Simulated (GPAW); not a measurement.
# CO/Pd(111): work function by functional and basis

Wanted: work functions and dipole of CO/Pd(111), with the cost of each level.

Main program and level: GPAW 26.7.0; GPAW, PAW setups; slab in vacuum, relaxation, in the first sound run; inputs show where later runs differ.

Most raw output is cut from this account.

**1. The structure**

The cell holds 6 atoms: 4 Pd, 1 C and 1 O. Its edges and angles: a = 2.751 Å, b = 2.751 Å, c = 23.347 Å, α = 90.0°, β = 90.0°, γ = 60.0°. Vacuum lies along c.

**2. Relaxing the atoms**

The atoms are relaxed first, since the surface dipole, and with it the work function, follows the positions of the outer layers. The lowest 2 atoms are held at bulk positions and keep their forces.

Contents of run.py:

```python
import json
import numpy as np
from ase import Atoms
from ase.constraints import FixAtoms
from ase.optimize import BFGS
from gpaw import GPAW, PW

slab = Atoms(
    ['Pd', 'Pd', 'Pd', 'Pd', 'C', 'O'],
    positions=[
        [0.00000, 0.00000, 7.00000],
        [1.37532, 0.79404, 9.24589],
        [2.75065, 1.58809, 11.49179],
        [0.00000, 0.00000, 13.73768],
        [1.37532, 0.79404, 15.18698],
        [1.37532, 0.79404, 16.34698]],
    cell=[[2.75065, 0.0, 0.0], [1.37532, 2.38213, 0.0], [0.0, 0.0, 23.34698]],
    pbc=[True, True, False])

slab.calc = GPAW(mode=PW(500), xc='PBE', kpts={'size': (13, 13, 1), 'gamma': True},
                 occupations={'name': 'fermi-dirac', 'width': 0.1}, nbands='160%',
                 convergence={'density': 1e-05}, maxiter=200,
                 poissonsolver={'dipolelayer': 'xy'},
                 symmetry={'tolerance': 1e-3, 'extra_ids': [1, 1, 0, 0, 0, 0]}, txt='slab.txt')
result = {}
slab.set_constraint(FixAtoms([0, 1]))
path = []
opt = BFGS(slab, maxstep=0.2)
opt.attach(lambda: path.append((slab.get_potential_energy(), slab.positions.tolist(), slab.get_forces().tolist())))
result['relaxed'] = bool(opt.run(fmax=0.03, steps=40))
result['path'] = path
energy = slab.get_potential_energy()
fermi = slab.calc.get_fermi_level()
v = slab.calc.get_electrostatic_potential().mean((0, 1)) - fermi
n = slab.calc.get_pseudo_density().mean((0, 1))
L = slab.cell[2, 2]
z = np.arange(len(v)) * L / len(v)
low, high = slab.positions[:, 2].min(), slab.positions[:, 2].max()
below, above = np.interp([low - 4.8, high + 4.8], z, v)
slopes = [np.interp(x, z, np.gradient(v, z)) for x in (low - 4.8, high + 4.8)]
eps = np.array([[slab.calc.get_eigenvalues(k, s) for k in range(len(slab.calc.get_ibz_k_points()))]
                for s in range(slab.calc.get_number_of_spins())]) - fermi
top, bottom = eps[eps < 0].max(), eps[eps > 0].min()
dipole = slab.get_dipole_moment()[2]
print(f'energy {energy:.4f} eV, Fermi level {fermi:.4f} eV, dipole {dipole:.5f} e A')
print(f'potential 4.8 A off the faces, from the Fermi level: lower {below:.4f} eV, upper {above:.4f} eV')
print(f'slope of the potential there: lower {slopes[0]:.5f}, upper {slopes[1]:.5f} eV/A')
print(f'nearest levels on the mesh: {top:.4f} and {bottom:.4f} eV')
print('magnetic moment', round(slab.get_magnetic_moment(), 3))
result.update(energy=energy, fermi=fermi, dipole=dipole, below=below, above=above, slopes=slopes, edges=[top, bottom],
              z=z.tolist(), v=v.tolist(), n=n.tolist(), positions=slab.positions.tolist(),
              forces=slab.get_forces(apply_constraint=False).tolist(), moments=slab.get_magnetic_moments().tolist())
json.dump(result, open('result.json', 'w'))
```

Launch:

```
$ OMP_NUM_THREADS=1 OPENBLAS_NUM_THREADS=1 python run.py
```

Elapsed: 33 min, on 1 thread of Arm Neoverse V2, shared host; peak memory 0.28 GiB.

The steps of the relaxation:

```
step  energy less that of the first step (eV)  largest force (eV/Å)
   1                                   0.0000                1.0000
   2                                  -0.0077                1.3815
   3                                  -0.0278                0.4385
   4                                  -0.0343                0.2908
   5                                  -0.0358                0.2921
   6                                  -0.0438                0.2864
   7                                  -0.0535                0.3832
   8                                  -0.0626                0.3953
   9                                  -0.0691                0.2978
  10                                  -0.0719                0.1809
  11                                  -0.0730                0.1267
  12                                  -0.0745                0.1216
  13                                  -0.0753                0.0594
  14                                  -0.0755                0.0215
```

The atoms that moved most (Å):

```
atom     dx     dy     dz  length
 Pd4  0.000  0.000  0.209   0.209
  O6  0.000  0.000  0.180   0.180
  C5  0.000  0.000  0.173   0.173
 Pd3  0.000  0.000  0.060   0.060
```

The relaxed structure:

```xyz
6
Lattice="2.7506 0.0000 0.0000 1.3753 2.3821 0.0000 0.0000 0.0000 23.3470" Properties=species:S:1:pos:R:3
Pd    0.0000    0.0000    7.0000
Pd    1.3753    0.7940    9.2459
Pd    2.7506    1.5881   11.5514
Pd    0.0000    0.0000   13.9463
C     1.3753    0.7940   15.3596
O     1.3753    0.7940   16.5268
```

Numbers from this step:

- dipole along the normal: -0.04869 e·Å
- levels nearest the Fermi level on the mesh: -0.003042, 0.009073 eV from the Fermi level
- upper work function: 6.577 eV
- lower work function: 5.240 eV

Electrostatic potential energy of an electron (without an applied field's), less the Fermi level, planar mean against z:

z (Å), electrostatic potential energy of an electron (without an applied field's), less the Fermi level, planar mean (eV) and a bar from the least value:
```
      0.0        5.9 #############################
      0.5        5.2 #############################
      1.0        5.2 #############################
      1.5        5.2 #############################
      2.0        5.2 #############################
      2.5        5.2 #############################
      3.0        5.2 #############################
      3.5        5.2 #############################
      4.0        5.2 #############################
      4.5        5.2 #############################
      5.0        5.0 ############################
      5.5        4.3 ############################
      6.0        1.5 #########################
      6.5       -9.6 ##############
      7.0      -23.1 #
      7.5       -9.6 ##############
      8.0        0.5 ########################
      8.5       -2.9 #####################
      9.0      -18.8 #####
      9.5      -18.6 ######
     10.0       -2.7 #####################
     10.5        0.8 ########################
     11.0       -8.1 ################
     11.5      -23.0 #
     12.0      -11.6 ############
     12.5        0.1 ########################
     13.0       -0.4 #######################
     13.5      -12.8 ###########
     14.0      -24.3 
     14.5      -10.4 #############
     15.0       -7.7 ################
     15.5      -12.3 ############
     16.0       -2.2 ######################
     16.5      -10.8 #############
     17.0        2.0 ##########################
     17.5        6.0 #############################
     18.0        6.5 ##############################
     18.5        6.6 ##############################
     19.0        6.6 ##############################
     19.5        6.6 ##############################
     20.0        6.6 ##############################
     20.5        6.6 ##############################
     21.0        6.6 ##############################
     21.5        6.6 ##############################
     22.0        6.6 ##############################
     22.5        6.6 ##############################
     23.0        6.5 ##############################
```

The pseudo valence density, planar mean oscillates, so the rows of the table below give means over windows of 2.43 Å about each position, cut where the curve ends. Its maxima inside the range that stand out by 2 % of the span (Å: e/Å³): 6.9: 2.64, 9.3: 2.63, 11.6: 2.75, 14.0: 2.72, 16.6: 0.992. Its minima: 8.2: 0.272, 10.5: 0.245, 12.7: 0.218, 15.5: 0.469.

The pseudo valence density, planar mean by z; means over each step:

z (Å), pseudo valence density, planar mean (e/Å³) and a bar:
```
     1.22       0.00 
     3.65       0.00 
     6.08       0.78 #####################
     8.51       1.11 ##############################
    10.94       1.05 ############################
    13.37       1.03 ############################
    15.80       0.64 #################
    18.23       0.04 #
    20.66       0.00
```

The relaxation lowered the energy of the cell by 0.0755 eV (energies extrapolated to zero smearing; the optimiser's log prints free energies). The largest force left on a free atom is 0.022 eV/Å.

**3. The slab's potential**

With the geometry fixed, the planar mean of the potential gives the vacuum level on each side.

This step: GPAW, PAW setups; slab in vacuum (GPAW 26.7.0).

run.py: that of step 2 with these lines changed.

```diff
@@ -3,4 +3,2 @@
 from ase import Atoms
-from ase.constraints import FixAtoms
-from ase.optimize import BFGS
 from gpaw import GPAW, PW
@@ -12,6 +10,6 @@
         [1.37532, 0.79404, 9.24589],
-        [2.75065, 1.58809, 11.49179],
-        [0.00000, 0.00000, 13.73768],
-        [1.37532, 0.79404, 15.18698],
-        [1.37532, 0.79404, 16.34698]],
+        [2.75065, 1.58809, 11.55143],
+        [-0.00000, 0.00000, 13.94630],
+        [1.37532, 0.79404, 15.35961],
+        [1.37532, 0.79404, 16.52684]],
     cell=[[2.75065, 0.0, 0.0], [1.37532, 2.38213, 0.0], [0.0, 0.0, 23.34698]],
@@ -23,10 +21,4 @@
                  poissonsolver={'dipolelayer': 'xy'},
-                 symmetry={'tolerance': 1e-3, 'extra_ids': [1, 1, 0, 0, 0, 0]}, txt='slab.txt')
+                 symmetry={'tolerance': 1e-3}, txt='slab.txt')
 result = {}
-slab.set_constraint(FixAtoms([0, 1]))
-path = []
-opt = BFGS(slab, maxstep=0.2)
-opt.attach(lambda: path.append((slab.get_potential_energy(), slab.positions.tolist(), slab.get_forces().tolist())))
-result['relaxed'] = bool(opt.run(fmax=0.03, steps=40))
-result['path'] = path
 energy = slab.get_potential_energy()
```

It took 4.9 min on 1 thread; peak memory 0.28 GiB.

This step gave:

```
dipole along the normal                    : -0.04879 e·Å
levels nearest the Fermi level on the mesh : -0.003033, 0.009074 eV from the Fermi level
```

The electrostatic potential energy of an electron (without an applied field's), less the Fermi level, planar mean oscillates, so the rows of the table below give means over windows of 2.19 Å about each position, cut where the curve ends. Its maxima inside the range that stand out by 2 % of the span (Å: eV): 8.1: 0.846, 10.4: 1.07, 12.7: 1.17, 14.8: -5.89, 16.0: -2.09. Its minima: 7.0: -23.1, 9.2: -23.3, 11.6: -23.2, 13.9: -24.5, 15.3: -14.4, 16.5: -11.0.

The electrostatic potential energy of an electron (without an applied field's), less the Fermi level, planar mean by z; means over each step:

| z (Å) | electrostatic potential energy of an electron (without an applied field's), less the Fermi level, planar mean (eV) |
| --- | --- |
| 1.09 | 5.30 |
| 3.29 | 5.23 |
| 5.48 | 2.22 |
| 7.67 | -9.29 |
| 9.86 | -9.20 |
| 12.05 | -9.27 |
| 14.24 | -13.3 |
| 16.43 | -3.82 |
| 18.62 | 6.52 |
| 20.81 | 6.58 |
| 23.00 | 6.52 |

The pseudo valence density, planar mean by z:

z (Å), pseudo valence density, planar mean (e/Å³) and a bar:
```
      3.5       0.00 
      4.0       0.00 
      4.5       0.00 
      5.0       0.01 
      5.5       0.04 
      6.0       0.18 ##
      6.5       0.88 ##########
      7.0       2.62 #############################
      7.5       0.88 ##########
      8.0       0.29 ###
      8.5       0.44 #####
      9.0       1.95 ######################
      9.5       1.91 #####################
     10.0       0.42 #####
     10.5       0.26 ###
     11.0       0.73 ########
     11.5       2.60 #############################
     12.0       1.06 ############
     12.5       0.28 ###
     13.0       0.27 ###
     13.5       1.06 ############
     14.0       2.71 ##############################
     14.5       0.85 #########
     15.0       0.56 ######
     15.5       0.47 #####
     16.0       0.60 #######
     16.5       0.99 ###########
     17.0       0.43 #####
     17.5       0.06 #
     18.0       0.01 
     18.5       0.00 
     19.0       0.00
```

Force by atom:

| atom | x (eV/Å) | y (eV/Å) | z (eV/Å) | size |
| --- | --- | --- | --- | --- |
| Pd1 | 0.000 | 0.000 | -0.364 | 0.364 |
| Pd2 | 0.000 | 0.000 | 0.326 | 0.326 |
| Pd3 | 0.000 | 0.000 | -0.014 | 0.014 |
| Pd4 | 0.000 | 0.000 | 0.007 | 0.007 |
| C5 | 0.000 | 0.000 | 0.000 | 0.000 |
| O6 | 0.000 | 0.000 | 0.020 | 0.020 |

The potential is flat to 5.8e-4 eV/Å where it is read, so the vacuum is wide enough.

**4. Self-consistent run: xc = "RPBE"**

The same geometry under RPBE, to see how far the functional moves the levels against the vacuum.

run.py: that of step 3 with these lines changed.

```diff
@@ -17,3 +17,3 @@
 
-slab.calc = GPAW(mode=PW(500), xc='PBE', kpts={'size': (13, 13, 1), 'gamma': True},
+slab.calc = GPAW(mode=PW(500), xc='RPBE', kpts={'size': (13, 13, 1), 'gamma': True},
                  occupations={'name': 'fermi-dirac', 'width': 0.1}, nbands='160%',
```

It took 4 min on 1 thread; peak memory 0.28 GiB.

Numbers from this step:

```
dipole along the normal                    : -0.04989 e·Å
levels nearest the Fermi level on the mesh : -0.004830, 0.003429 eV from the Fermi level
upper work function                        : 6.417 eV
lower work function                        : 5.050 eV
```

The electrostatic potential energy of an electron (without an applied field's), less the Fermi level, planar mean oscillates, so the rows of the table below give means over windows of 2.19 Å about each position, cut where the curve ends. Its maxima inside the range that stand out by 2 % of the span (Å: eV): 8.1: 0.717, 10.4: 0.935, 12.7: 1.04, 14.8: -6.00, 16.0: -2.23. Its minima: 7.0: -23.2, 9.2: -23.3, 11.6: -23.2, 13.9: -24.5, 15.3: -14.6, 16.5: -11.2.

Table of electrostatic potential energy of an electron (without an applied field's), less the Fermi level, planar mean by z; means over each step:

z (Å), electrostatic potential energy of an electron (without an applied field's), less the Fermi level, planar mean (eV) and a bar from the least value:
```
     1.09        5.1 ############################
     3.29        5.0 ############################
     5.48        2.1 #######################
     7.67       -9.4 ######
     9.86       -9.3 ######
    12.05       -9.4 ######
    14.24      -13.4 
    16.43       -4.0 ##############
    18.62        6.4 ##############################
    20.81        6.4 ##############################
    23.00        6.4 ##############################
```

Pseudo valence density, planar mean against z:

```csv
z (Å),"pseudo valence density, planar mean (e/Å³)"
3.5,1.9e-4
4.0,7.0e-4
4.5,0.00252
5.0,0.00965
5.5,0.0399
6.0,0.179
6.5,0.876
7.0,2.63
7.5,0.884
8.0,0.286
8.5,0.435
9.0,1.95
9.5,1.91
10.0,0.422
10.5,0.256
11.0,0.726
11.5,2.60
12.0,1.06
12.5,0.275
13.0,0.271
13.5,1.06
14.0,2.72
14.5,0.852
15.0,0.556
15.5,0.469
16.0,0.597
16.5,0.990
17.0,0.428
17.5,0.0589
18.0,0.00715
18.5,8.8e-4
19.0,1.2e-4
```

Force by atom:

```csv
atom,x (eV/Å),y (eV/Å),z (eV/Å),size
Pd1,0.000,0.000,-0.570,0.570
Pd2,0.000,0.000,0.343,0.343
Pd3,0.000,0.000,0.009,0.009
Pd4,0.000,0.000,-0.100,0.100
C5,0.000,0.000,-0.093,0.093
O6,0.000,0.000,0.379,0.379
```

The upper face's work function is 6.417 eV, against 6.577 eV in the first plane-wave PBE run at this geometry.

**5. Self-consistent run: xc = "vdW-DF2"**

The same geometry under vdW-DF2, to see how far the functional moves the levels against the vacuum (the van der Waals functionals take revPBE setups).

run.py: that of step 4 with these lines changed.

```diff
@@ -17,3 +17,3 @@
 
-slab.calc = GPAW(mode=PW(500), xc='RPBE', kpts={'size': (13, 13, 1), 'gamma': True},
+slab.calc = GPAW(mode=PW(500), xc='vdW-DF2', kpts={'size': (13, 13, 1), 'gamma': True},
                  occupations={'name': 'fermi-dirac', 'width': 0.1}, nbands='160%',
```

Elapsed: 4.9 min, on 1 thread; peak memory 0.42 GiB.

This step gave:

- dipole along the normal: -0.05339 e·Å
- levels nearest the Fermi level on the mesh: -0.006366, 0.01869 eV from the Fermi level
- upper work function: 7.041 eV
- lower work function: 5.577 eV

Table of electrostatic potential energy of an electron (without an applied field's), less the Fermi level, planar mean by z:

| z (Å) | electrostatic potential energy of an electron (without an applied field's), less the Fermi level, planar mean (eV) |
| --- | --- |
| 0.0 | 6.31 |
| 0.5 | 5.58 |
| 1.0 | 5.58 |
| 1.5 | 5.58 |
| 2.0 | 5.58 |
| 2.5 | 5.58 |
| 3.0 | 5.57 |
| 3.5 | 5.57 |
| 4.0 | 5.55 |
| 4.5 | 5.49 |
| 5.0 | 5.27 |
| 5.5 | 4.49 |
| 6.0 | 1.54 |
| 6.5 | -9.51 |
| 7.0 | -23.0 |
| 7.5 | -9.74 |
| 8.0 | 0.0949 |
| 8.5 | -3.17 |
| 9.0 | -18.8 |
| 9.5 | -18.5 |
| 10.0 | -2.95 |
| 10.5 | 0.439 |
| 11.0 | -8.22 |
| 11.5 | -22.9 |
| 12.0 | -11.7 |
| 12.5 | -0.214 |
| 13.0 | -0.747 |
| 13.5 | -12.9 |
| 14.0 | -24.3 |
| 14.5 | -10.5 |
| 15.0 | -7.72 |
| 15.5 | -12.3 |
| 16.0 | -2.12 |
| 16.5 | -10.5 |
| 17.0 | 2.35 |
| 17.5 | 6.44 |
| 18.0 | 6.96 |
| 18.5 | 7.03 |
| 19.0 | 7.04 |
| 19.5 | 7.04 |
| 20.0 | 7.04 |
| 20.5 | 7.04 |
| 21.0 | 7.04 |
| 21.5 | 7.04 |
| 22.0 | 7.04 |
| 22.5 | 7.04 |
| 23.0 | 6.94 |

The upper face's work function is 7.041 eV, against 6.577 eV in the first plane-wave PBE run at this geometry.

**6. Self-consistent run: xc = "revPBE"**

The same geometry under revPBE, to see how far the functional moves the levels against the vacuum.

run.py: that of step 5 with these lines changed.

```diff
@@ -17,3 +17,3 @@
 
-slab.calc = GPAW(mode=PW(500), xc='vdW-DF2', kpts={'size': (13, 13, 1), 'gamma': True},
+slab.calc = GPAW(mode=PW(500), xc='revPBE', kpts={'size': (13, 13, 1), 'gamma': True},
                  occupations={'name': 'fermi-dirac', 'width': 0.1}, nbands='160%',
```

Wall time 4 min (1 thread); peak memory 0.28 GiB.

Numbers from this step:

| Quantity | Value |
| --- | --- |
| dipole along the normal | -0.04928 e·Å |
| levels nearest the Fermi level on the mesh | -0.004417, 5.97e-4 eV from the Fermi level |
| upper work function | 6.426 eV |
| lower work function | 5.076 eV |

The upper face's work function is 6.426 eV, against 6.577 eV in the first plane-wave PBE run at this geometry.

**7. OptPBE vdW: xc = "optPBE-vdW"**

The same geometry under optPBE-vdW, to see how far the functional moves the levels against the vacuum (the van der Waals functionals take revPBE setups).

run.py: that of step 6 with these lines changed.

```diff
@@ -17,3 +17,3 @@
 
-slab.calc = GPAW(mode=PW(500), xc='revPBE', kpts={'size': (13, 13, 1), 'gamma': True},
+slab.calc = GPAW(mode=PW(500), xc='optPBE-vdW', kpts={'size': (13, 13, 1), 'gamma': True},
                  occupations={'name': 'fermi-dirac', 'width': 0.1}, nbands='160%',
```

Elapsed: 4.6 min, on 1 thread; peak memory 0.43 GiB.

Numbers from this step:

```yaml
dipole_along_the_normal: -0.05150 e·Å
levels_nearest_the_fermi_level_on_the_mesh: -0.008438, 8.25e-4 eV from the Fermi level
upper_work_function: 6.815 eV
lower_work_function: 5.403 eV
```

The upper face's work function is 6.815 eV, against 6.577 eV in the first plane-wave PBE run at this geometry.

**8. Self-consistent run: xc = "LDA"**

The same geometry under LDA, to see how far the functional moves the levels against the vacuum.

run.py: that of step 7 with these lines changed.

```diff
@@ -17,3 +17,3 @@
 
-slab.calc = GPAW(mode=PW(500), xc='optPBE-vdW', kpts={'size': (13, 13, 1), 'gamma': True},
+slab.calc = GPAW(mode=PW(500), xc='LDA', kpts={'size': (13, 13, 1), 'gamma': True},
                  occupations={'name': 'fermi-dirac', 'width': 0.1}, nbands='160%',
```

The job ended after 4.4 min (1 thread; peak memory 0.28 GiB).

Numbers from this step:

```yaml
dipole_along_the_normal: -0.04790 e·Å
levels_nearest_the_fermi_level_on_the_mesh: -0.001313, 0.002144 eV from the Fermi level
upper_work_function: 6.972 eV
lower_work_function: 5.660 eV
```

The upper face's work function is 6.972 eV, against 6.577 eV in the first plane-wave PBE run at this geometry.

(Continued in part 2 of 2.)

[Logs are printed without paths, hosts, clocks, repeated set-up lines and the standing remarks that a program may print on its own settings, such as how far it seeks lower states.]

[Hosts, paths, dates, database ids (printed as entryN), source tags and the programs' standing remarks are cut or masked in the printed files.]
